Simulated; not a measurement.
# What ScI3 (model cell, started as ReO3 type) distorts into

Which phase does ScI3 (model cell, started as ReO3 type) fall into along its unstable mode, and how much energy does it gain?

Method: DFT PBEsol, scalar-relativistic, plane waves, PAW.

The structure was built from a prototype and need not be the compound's stable phase.

## 1. Set-up

It takes space group Pm-3m (No. 221, cubic). Conventional cell: a = 5.676 Å, b = 5.676 Å, c = 5.676 Å, α = 90.00°, β = 90.00°, γ = 90.00°. Sc has 6 I at 2.84 Å nearest. Nearest to I lie 2 Sc at 2.84 Å. Farther neighbours and most contacts between anions are not listed.

## 2. The dispersion

The cell comes from relaxations at this level that are not shown. Stability and thermal properties need the whole zone. Linear response on a 2×2×2 q mesh gives force constants as far as a supercell of that size would, and the tensors from the zone-centre run are typed in so that the long-range dipole term is interpolated apart.

Input file input.yaml:

```yaml
crystal:
  lattice:
    - [5.6762507146, 0.0, 0.0]
    - [0.0, 5.6762507146, 0.0]
    - [0.0, 0.0, 5.6762507146]
  atoms:
    - { symbol: Sc, position: [0.0, 0.0, 0.0] }
    - { symbol: I, position: [0.5, 0.0, 0.0] }
    - { symbol: I, position: [0.0, 0.5, 0.0] }
    - { symbol: I, position: [0.0, 0.0, 0.5] }
kpoints:
  mp_grid: { grid: [6, 6, 6] }
hamiltonian:
  xc: pbesol
scf:
  occupations: { method: fixed }
output:
  eigenvalues: true
phonons:
  method: dfpt
  qmesh: [2, 2, 2]
  temperatures: { t_max: 1000, t_step: 50 }
  qpath:
    path:
      - [[0.0, 0.0, 0.0], [0.0, 0.5, 0.0], [0.5, 0.5, 0.0], [0.0, 0.0, 0.0], [0.5, 0.5, 0.5], [0.0, 0.5, 0.0]]
      - [[0.5, 0.5, 0.5], [0.5, 0.5, 0.0]]
    npoints: 10
  non_analytic_term:
    high_frequency_dielectric_tensor: [[6.0054, 0.0, 0.0], [0.0, 6.0054, 0.0], [0.0, 0.0, 6.0054]]
    born_effective_charges:
      - { species: Sc, tensor: [[5.7424, 0.0, 0.0], [0.0, 5.7424, 0.0], [0.0, 0.0, 5.7424]] }
      - { species: I, tensor: [[-4.7165, 0.0, 0.0], [0.0, -0.5129, 0.0], [0.0, 0.0, -0.5129]] }
      - { species: I, tensor: [[-0.5129, 0.0, 0.0], [0.0, -4.7165, 0.0], [0.0, 0.0, -0.5129]] }
      - { species: I, tensor: [[-0.5129, 0.0, 0.0], [0.0, -0.5129, 0.0], [0.0, 0.0, -4.7165]] }
    source: "zone-centre run at this cell"
```

The run is started by

```
$ dft run input.yaml --threads 4 --pin off --max-ram 7168MiB --backend cpu --events-out ev --progress --plain --runs-dir out
```

Numbers of over 12 decimals in the logs are rounded to 6 here.

The log of the run:

```text
Engine: dft, x86_64-unknown-linux-gnu
Pseudopotentials: kind: paw
Pseudopotential: Sc, paw, valence charge 11, recommended cutoff 420 eV (normal), Sc.paw
Pseudopotential: I, paw, valence charge 17, recommended cutoff 420 eV (normal), I.paw
Functional definition: PBEsol
  exchange = pbesol_x
  correlation = pbesol_c
Crystal: 4 atoms, lattice volume = 182.888 Å³
Basis set: ecut = 420 eV, 3575 PW (Γ), exchange–correlation on 80×80×80 points (8 copies of the dense FFT grid, shifted against one another)
Bands: 38, of which v1, the nominal top of the filled ones, is band 31 counted from 1 (30 counted from 0)
Symmetry: 48 space group operations
k-points: 20 of 216
Non-local potential: Sc, projectors of the file, l = 0: 3, l = 1: 2, l = 2: 3, l = 3: 1
Non-local potential: I, projectors of the file, l = 0: 2, l = 1: 2, l = 2: 2, l = 3: 2
PAW form: soft (Blöchl's): semilocal exchange-correlation on the pseudo side does not see the compensation charge
PAW frozen core: Sc, regenerated for the run's functional, and the local potential with it (the file was generated under x = pbe(κ = 0.804, μ = 0.219515), c = pbe(β = 0.066725))
PAW frozen core: I, regenerated for the run's functional, and the local potential with it (the file was generated under x = pbe(κ = 0.804, μ = 0.219515), c = pbe(β = 0.066725))
PAW one-centre angular grid: Sc, 590 points (default); XC on 64 Gauss nodes
PAW one-centre angular grid: I, 590 points (default); XC on 64 Gauss nodes
Initial density: superposition of atomic densities (neutral atoms: chi_scale 0, normalization atom), corrected by the library's trained network
Initial wavefunctions: pseudopotential atomic-orbital guess
Functional: x = pbesol(κ = 0.804, μ = 0.123457), c = pbesol(β = 0.046)
SCF iter   1: F=—  HF=-24412.445090 eV  |F-HF|=—  |Δ(HF+E_count)|=         —  Δρ=2.31e-3  dr2=1.51e-2  ethr=1.77e-3  ⟨swp⟩=5.0  Hψ=2727  notcnv=0  defer=78
preconditioner: auto → Resta (q_TF=auto, 2.278 Å⁻¹)  ε∞=4.0  [insulator: Δε(μ)=1.044 eV  Ē_g=7.728 eV  n_scr=32 (ndim 8)  ℏωp=13.5 eV  f_vac=0.269  ε∞_Penn≈4.0  vacuum switching on, ρ_ref=4.3e-3 e/Å³]
SCF iter   2: F=—  HF=-24412.441476 eV  |F-HF|=—  |Δ(HF+E_count)|=   3.61e-3  Δρ=1.36e-3  dr2=4.00e-3  ethr=2.43e-5  ⟨swp⟩=2.5  Hψ=1074  notcnv=0  defer=94
SCF iter   3: F=—  HF=-24412.441711 eV  |F-HF|=—  |Δ(HF+E_count)|=   2.35e-4  Δρ=4.79e-4  dr2=5.53e-4  ethr=6.46e-6  ⟨swp⟩=2.8  Hψ=1413  notcnv=0  defer=91
SCF iter   4: F=—  HF=-24412.441690 eV  |F-HF|=—  |Δ(HF+E_count)|=   2.03e-5  Δρ=1.61e-4  dr2=8.53e-5  ethr=8.91e-7  ⟨swp⟩=2.0  Hψ=1128  notcnv=0  defer=94
SCF iter   5: F=—  HF=-24412.441831 eV  |F-HF|=—  |Δ(HF+E_count)|=   1.41e-4  Δρ=1.17e-4  dr2=3.75e-5  ethr=1.38e-7  ⟨swp⟩=2.0  Hψ=1318  notcnv=0  defer=74
SCF iter   6: F=—  HF=-24412.441831 eV  |F-HF|=—  |Δ(HF+E_count)|=   1.52e-7  Δρ=2.80e-5  dr2=2.63e-6  ethr=6.05e-8  ⟨swp⟩=2.6  Hψ=1286  notcnv=0  defer=70
SCF iter   7: F=—  HF=-24412.441836 eV  |F-HF|=—  |Δ(HF+E_count)|=   5.05e-6  Δρ=5.30e-6  dr2=1.79e-7  ethr=4.25e-9  ⟨swp⟩=3.0  Hψ=1274  notcnv=0  defer=70
SCF iter   8: F=—  HF=-24412.441837 eV  |F-HF|=—  |Δ(HF+E_count)|=   2.42e-7  Δρ=2.22e-6  dr2=1.64e-8  ethr=2.89e-10  ⟨swp⟩=2.0  Hψ=950  notcnv=0  defer=70
SCF iter   9: F=—  HF=-24412.441837 eV  |F-HF|=—  |Δ(HF+E_count)|=   2.66e-9  Δρ=4.14e-7  dr2=3.35e-10  ethr=2.64e-11  ⟨swp⟩=2.2  Hψ=1141  notcnv=0  defer=70
SCF iter  10: F=-24412.441837 eV  HF=-24412.441837 eV  |F-HF|=7.28e-12  |Δ(HF+E_count)|=  5.09e-11  Δρ=3.51e-8  dr2=4.60e-12  ethr=1.00e-12  ⟨swp⟩=15.2  Hψ=5255  notcnv=0
SCF 1 converged in 10 iterations: F = -24412.441837 eV  dr2 = 4.60e-12
  greatest PAW one-centre occupation: 0.999 electrons in one spin orbital (limit 2), on the I atom at site 1 (counted from 0), in its partial waves of l = 2
NSCF: frozen V_eff on 20 k-points
NSCF: frozen V_eff on 64 k-points
DFPT response loops at q = (0, 0, 0) (fractional): preconditioner auto → none (the input reference at scf.mixing.eps_inf says where Resta's filter doesn't serve); β = 0.50; Broyden in place of MSR1
NSCF: frozen V_eff on 128 k-points
DFPT response loops at q = (0, 0, -0.5) (fractional): mixed as the last ones told, above
NSCF: frozen V_eff on 128 k-points
DFPT response loops at q = (0, -0.5, -0.5) (fractional): mixed as the last ones told, above
NSCF: frozen V_eff on 128 k-points
DFPT response loops at q = (-0.5, -0.5, -0.5) (fractional): mixed as the last ones told, above
SCF converged after 10 iterations
Free energy (F): -24412.441837 eV
Harris-Foulkes:  -24412.441837 eV  (|F-HF|=7.28e-12)
Internal energy: -24412.441837 eV  (E = F + TS)
E sigma→0 (E₀):  -24412.441837 eV
Fermi energy:    3.370011 eV
--- Per-component energies (eV) ---
  E_band       = -1490.700212
  E_kinetic    = 828.260916
  E_local      = -8663.255306  (includes V_loc(G=0)·N_el)
  E_nonlocal   = -183.069294
  E_hartree    = 4204.737087
  E_xc         = -484.250295
  E_vxc        = -513.059038  (∫ρ·V_xc dr)
  E_paw        = -15142.815796  (= ΣΔE_a)
  E_vpaw       = -1369.051835  (= ΣTr[D̂ρ^β])
  E_aug_tail   = 0.000087  (compensation charges beyond the density's cutoff)
  E_ewald      = -4973.414686
  E_core_change = 1.365451  (= ΣΔE_core)
  E_smearing   = -0.000000  (= −TS)
  E_closure    = -0.000000  (closes the sum)
  Σ components = -24412.441837   (vs F -24412.441837, Δ=0.00e0)
--- Band table (eV; the first three rows and the last of 20) ---
  k-point 0: bands = [... 27 lower, 2.4247, 2.7970, 2.7970, 2.7970, 4.4623, 4.4623, 4.4623, 5.2475, ... 3 higher]
  k-point 1: bands = [... 27 lower, 2.3735, 2.3807, 2.7022, 2.7022, 4.4665, 4.7774, 4.7774, 5.2482, ... 3 higher]
  k-point 2: bands = [... 27 lower, 1.8362, 2.2758, 2.6627, 2.6627, 4.4750, 5.2495, 5.2871, 5.2871, ... 3 higher]
  k-point 19: bands = [... 27 lower, 0.6036, 3.3700, 3.3700, 3.3700, 5.7361, 5.7361, 5.7361, 8.0551, ... 3 higher]
--- Phonons (Γ-DFPT): 3 representative perturbations + reference (Σ response iterations 9) ---
  ASR residual: 9.745e-5 → 0.000e0 eV/Å²; symmetrization residual: 1.864e-5 eV/Å²
  ASR residual per site (eV/Å²): 9.74e-5 3.97e-5 3.97e-5 3.97e-5
  Γ frequencies (cm⁻¹): 0.00 0.00 0.00 31.49 31.49 31.49 38.71 38.71 38.71 138.35 138.35 138.35
--- Phonons (arbitrary-q DFPT): 4 irreducible q on the 2×2×2 mesh ---
  q = [0.0000, 0.0000, 0.0000] (star 1, of the zone-centre solve; hermiticity 7.69e-6, symmetrization 3.06e-11): -0.00 -0.00 0.00 31.49 31.49 31.49 38.71 38.71 38.71 138.35 138.35 138.35
  q = [0.0000, 0.0000, -0.5000] (star 3, 7 solved perturbations in 400 linear systems a pass and spin channel, the states on 64 of 216 k-point pairs; hermiticity 4.61e-6, symmetrization 7.61e-12): 23.28 23.28 34.30 41.31 41.31 42.41 47.00 47.00 138.68 138.68 141.35 208.01
  q = [0.0000, -0.5000, -0.5000] (star 3, 7 solved perturbations in 400 linear systems a pass and spin channel, the states on 64 of 216 k-point pairs; hermiticity 5.87e-6, symmetrization 6.11e-12): -29.69 38.69 38.69 41.25 41.25 54.54 61.89 97.15 139.23 150.50 214.35 214.35
  q = [-0.5000, -0.5000, -0.5000] (star 1, 3 solved perturbations in 144 linear systems a pass and spin channel, the states on 64 of 216 k-point pairs; hermiticity 6.08e-13, symmetrization 1.61e-11): -29.66 -29.66 -29.66 61.79 61.79 61.79 90.79 90.79 158.56 222.02 222.02 222.02
  sum rule: each row above includes the acoustic sum rule's correction from the zone centre's row sums; it moved no ω² by more than (0.77 cm⁻¹)²
  mesh force constants: q→R imaginary residual 3.51e-46; ASR residual 9.745e-5 → 0.000e0 eV/Å²; symmetrization residual 9.770e-15 eV/Å²
  interpolated dispersion: 63 rows × 12 modes
  density of states and harmonic sums: on the 12×12×12 q-mesh, interpolated from the force constants of a 2×2×2 supercell (with the dipole–dipole term of supplied tensors)
  largest difference from the sums on the solved wave vectors: F 3.32e-2 eV, S 4.93e-5 and C_V 1.59e-5 eV/K
  zero-point energy: 0.063168 eV/cell   skipped modes (ω ≤ 0): 84, of them read as no rigid motion or as one in doubt: 81 (9.375e-1 modes/cell left out, lowest -29.69 cm⁻¹)   left out of the sums: 7.83e-2 of the cell's modes: C_V's classical limit lies that fraction below 3 k_B per atom; for a crystal, a wire or a layer, F and S can be off by more, and a phonons.interpolated_qmesh denser along its periods is the remedy for the sampling
```

Run time: 93 s. Hardware: 4 threads of Intel Xeon 6975P-C (Granite Rapids), shared host; peak memory 1.5 GiB.

In the SCF lines HF is the Harris–Foulkes energy and dr2 the Hartree energy of the density residual, in eV; the loop may stop once dr2 is under the threshold and the program's other checks hold. Hψ counts applications of the Hamiltonian.

This step gave:

- gap on the k-mesh: 1.092 eV
- volume per atom: 45.72 Å³
- sum-rule residual before enforcement: 9.74e-5 eV/Å²
- lowest frequency on the path: -29.69 cm⁻¹
- point group: m-3m
- highest frequency on the path or at a solved wavevector: 238.8 cm⁻¹
- highest optical mode at the zone centre (no LO-TO term): 138.3 cm⁻¹
- lowest optical zone-centre mode: 31.49 cm⁻¹
- lowest mode on the q mesh (acoustic modes at Γ apart): -29.69 cm⁻¹

Frequencies (cm⁻¹) solved at each irreducible wavevector; negative means imaginary. Frequencies by wavevector, by row:

```
q in reciprocal lattice units  star  mode 1  mode 2  mode 3  mode 4  mode 10  mode 11  mode 12
                        0 0 0     1       0       0       0    31.5    138.3    138.3    138.3
                     0 0 -0.5     3    23.3    23.3    34.3    41.3    138.7    141.3      208
                  0 -0.5 -0.5     3   -29.7    38.7    38.7    41.2    150.5    214.3    214.3
               -0.5 -0.5 -0.5     1   -29.7   -29.7   -29.7    61.8      222      222      222
```

Interpolated from a 2×2×2 q mesh, with the LO-TO term (at Γ the limit along the path; where Γ stands inside the path, tables give the limit on arrival). The phonon branches at the labelled points (cm⁻¹):

| point | branch 1 | branch 2 | branch 3 | branch 4 | branch 9 | branch 10 | branch 11 | branch 12 |
| --- | --- | --- | --- | --- | --- | --- | --- | --- |
| Γ | 0 | 0 | 0 | 32 | 67 | 138 | 138 | 239 |
| halfway | 19 | 19 | 33 | 35 | 101 | 138 | 138 | 227 |
| X | 23 | 23 | 34 | 41 | 139 | 139 | 141 | 208 |
| halfway | -12 | 33 | 33 | 39 | 130 | 139 | 184 | 209 |
| M | -30 | 39 | 39 | 41 | 139 | 150 | 214 | 214 |
| halfway | 11 | 29 | 32 | 36 | 108 | 139 | 154 | 221 |
| Γ | 0 | 0 | 0 | 32 | 67 | 138 | 138 | 239 |
| halfway | 11 | 11 | 13 | 50 | 115 | 161 | 161 | 218 |
| R | -30 | -30 | -30 | 62 | 159 | 222 | 222 | 222 |
| halfway | -14 | -8 | 12 | 50 | 131 | 169 | 195 | 213 |
| X | 23 | 23 | 34 | 41 | 139 | 139 | 141 | 208 |
| jump to R | -30 | -30 | -30 | 62 | 159 | 222 | 222 | 222 |
| halfway | -30 | -11 | -11 | 56 | 145 | 185 | 218 | 218 |
| M | -30 | 39 | 39 | 41 | 139 | 150 | 214 | 214 |

Symmetry leaves 4 wavevectors to solve. The lowest mode among them, the acoustic zeros apart, lies at q = (0, -0.5, -0.5) and is imaginary, 29.7i cm⁻¹, so the energy falls along it.

## 3. The mode frozen in, largest atomic shift 0 Å

The mode followed lies at q = (0, -0.5, -0.5) with frequency 29.7i cm⁻¹, the softest among the wavevectors solved. At small amplitude the distorted cell has space group no. 127 by a symmetry search on the positions. The undistorted cell that holds it gives the zero of energy on the same k mesh.

System of this step: ScI3 (model cell, started as ReO3 type). It takes space group Pm-3m (No. 221, cubic). Conventional cell: a = 5.676 Å, b = 5.676 Å, c = 5.676 Å, α = 90.00°, β = 90.00°, γ = 90.00°. Nearest to Sc lie 6 I at 2.84 Å. Nearest to I lie 2 Sc at 2.84 Å. Nearest to I lie 2 Sc at 2.84 Å. Farther neighbours and most contacts between anions are not listed.

Input file input.yaml:

```yaml
crystal:
  lattice:
    - [-5.6762507146, 0.0, 0.0]
    - [0.0, -5.6762507146, -5.6762507146]
    - [0.0, -5.6762507146, 5.6762507146]
  atoms:
    - { symbol: Sc, position: [0.0, 0.5, 0.5] }
    - { symbol: Sc, position: [0.0, 0.0, 0.0] }
    - { symbol: I, position: [0.5, 0.5, 0.5] }
    - { symbol: I, position: [0.5, 0.0, 0.0] }
    - { symbol: I, position: [1.0, 0.75, 0.75] }
    - { symbol: I, position: [1.0, 0.25, 0.25] }
    - { symbol: I, position: [1.0, 0.25, 0.75] }
    - { symbol: I, position: [1.0, 0.75, 0.25] }
kpoints:
  mp_grid: { grid: [6, 4, 4] }
hamiltonian:
  xc: pbesol
scf:
  occupations: { method: gaussian, width: 0.02 }
output:
  forces: true
  stress: true
  eigenvalues: true
```

The log of the run:

```text
[...]
Crystal: 8 atoms, lattice volume = 365.776 Å³
Basis set: ecut = 420 eV, 7131 PW (Γ), exchange–correlation on 80×108×108 points (8 copies of the dense FFT grid, shifted against one another)
Bands: 75, of which v1, the nominal top of the filled ones, is band 62 counted from 1 (61 counted from 0)
Symmetry: 32 space group operations
[...]
k-points: 24 of 96
[...]
k-point 0: bands = [... 58 lower, 2.7971, 2.7971, 2.7971, 3.3615, 4.4620, 4.4620, 4.4621, 5.2472, ... 6 higher]
  k-point 1: bands = [... 58 lower, 2.4543, 2.6168, 2.6538, 3.1503, 4.6509, 4.6623, 4.7726, 5.3319, ... 6 higher]
  k-point 2: bands = [... 58 lower, 2.2368, 2.2368, 2.7777, 2.7777, 5.0362, 5.0362, 5.0618, 5.0618, ... 6 higher]
  k-point 23: bands = [... 58 lower, 1.9110, 1.9110, 3.3611, 3.3611, 5.4470, 5.4470, 5.5169, 5.5169, ... 6 higher]
[key lines of the parts left out:]
SCF converged after 8 iterations
Free energy (F): -48824.883029 eV
Fermi energy:    3.916125 eV
P = ⅓ Tr σ = 0.0027 GPa (0.027 kbar)
```

The job ended after 4 s (4 threads; peak memory 1.2 GiB; 15 s of CPU time).

This step gave:

| Quantity | Value |
| --- | --- |
| pressure | 0.002652 GPa |
| energy from the undistorted cell | 0 meV/atom |

At this level the gap is 1.09 eV on the k-mesh of the self-consistent run, which can miss the band edges.

## 4. The mode frozen in, largest atomic shift 0.6 Å

The atoms are moved along the unstable eigenvector, the largest shift by 0.6 Å, with the cell fixed.

input.yaml, the sections that differ from step 3:

```yaml
crystal:
  lattice:
    - [-5.6762507146, 0.0, 0.0]
    - [0.0, -5.6762507146, -5.6762507146]
    - [0.0, -5.6762507146, 5.6762507146]
  atoms:
    - { symbol: Sc, position: [0.0, 0.5, 0.5] }
    - { symbol: Sc, position: [0.0, 0.0, 0.0] }
    - { symbol: I, position: [0.5, 0.5, 0.5] }
    - { symbol: I, position: [0.5, 0.0, 0.0] }
    - { symbol: I, position: [1.0, 0.8028517881, 0.6971482119] }
    - { symbol: I, position: [1.0, 0.1971482119, 0.3028517881] }
    - { symbol: I, position: [1.0, 0.3028517881, 0.8028517881] }
    - { symbol: I, position: [1.0, 0.6971482119, 0.1971482119] }
# kpoints, hamiltonian, scf, output: as in step 3
```

The log of the run:

```text
[...]
Crystal: 8 atoms, lattice volume = 365.776 Å³
Basis set: ecut = 420 eV, 7131 PW (Γ), exchange–correlation on 80×108×108 points (8 copies of the dense FFT grid, shifted against one another)
Bands: 75, of which v1, the nominal top of the filled ones, is band 62 counted from 1 (61 counted from 0)
Symmetry: 16 space group operations
[...]
k-points: 24 of 96
[...]
k-point 0: bands = [... 58 lower, 2.6936, 2.7506, 2.8656, 2.8656, 4.4788, 4.4788, 4.5742, 5.0542, ... 6 higher]
  k-point 1: bands = [... 58 lower, 2.4621, 2.6017, 2.7548, 2.8156, 4.6402, 4.6439, 4.8248, 5.2706, ... 6 higher]
  k-point 2: bands = [... 58 lower, 2.2850, 2.2850, 2.7708, 2.7708, 4.9757, 4.9757, 4.9876, 4.9876, ... 6 higher]
  k-point 23: bands = [... 58 lower, 2.0250, 2.0250, 3.2875, 3.2875, 5.0903, 5.0903, 5.5027, 5.5027, ... 6 higher]
[key lines of the parts left out:]
SCF converged after 8 iterations
Free energy (F): -48825.058797 eV
Fermi energy:    3.904560 eV
P = ⅓ Tr σ = -1.1020 GPa (-11.020 kbar)
```

The job ended after 4.3 s (4 threads; peak memory 1.2 GiB).

This step gave:

| Item | Value |
| --- | --- |
| pressure | -1.102 GPa |
| gap on the k-mesh | 1.148 eV |
| energy from the undistorted cell | -21.97 meV/atom |

The energy, extrapolated to zero smearing, is -21.97 meV/atom against the undistorted cell.

The run ends at a pressure of -1.10 GPa, with forces up to 0.053 eV/Å.

## 5. Energy along the mode, all amplitudes (two of the runs are shown above)

An imaginary frequency means negative curvature, so the energy should fall and then rise again as anharmonic terms take over.

Numbers from this step:

- depth at the lowest point sampled: 21.97 meV/atom
- largest atomic shift at that point: 0.6 Å

Table of energy from the parent by largest atomic shift:

| largest atomic shift (Å) | energy from the parent (meV/atom) |
| --- | --- |
| 0.000 | 0 |
| 0.040 | -0.164 |
| 0.080 | -0.654 |
| 0.140 | -1.97 |
| 0.220 | -4.69 |
| 0.320 | -9.25 |
| 0.450 | -15.9 |
| 0.600 | -22.0 |

Displacement at unit largest shift by atom:

| atom | x (Å) | y (Å) | z (Å) | size |
| --- | --- | --- | --- | --- |
| Sc1 | 0.00 | 0.00 | 0.00 | 0.00 |
| Sc2 | 0.00 | 0.00 | 0.00 | 0.00 |
| I3 | 0.00 | 0.00 | 0.00 | 0.00 |
| I4 | 0.00 | 0.00 | 0.00 | 0.00 |
| I5 | 0.00 | 0.00 | -1.00 | 1.00 |
| I6 | 0.00 | 0.00 | 1.00 | 1.00 |
| I7 | 0.00 | -1.00 | 0.00 | 1.00 |
| I8 | 0.00 | 1.00 | 0.00 | 1.00 |

The lowest of the steps tried is the last one, at 0.6 Å, 22.0 meV/atom below the parent; the bottom of the well need not coincide with a step.

[end of part 1 of 3]

[Logs are printed without paths, hosts, clocks, repeated set-up lines and the standing remarks that a program may print on its own settings, such as how far it seeks lower states.]

[Hosts, paths, dates, database ids (printed as entryN), source tags and the programs' standing remarks are cut or masked in the printed files.]
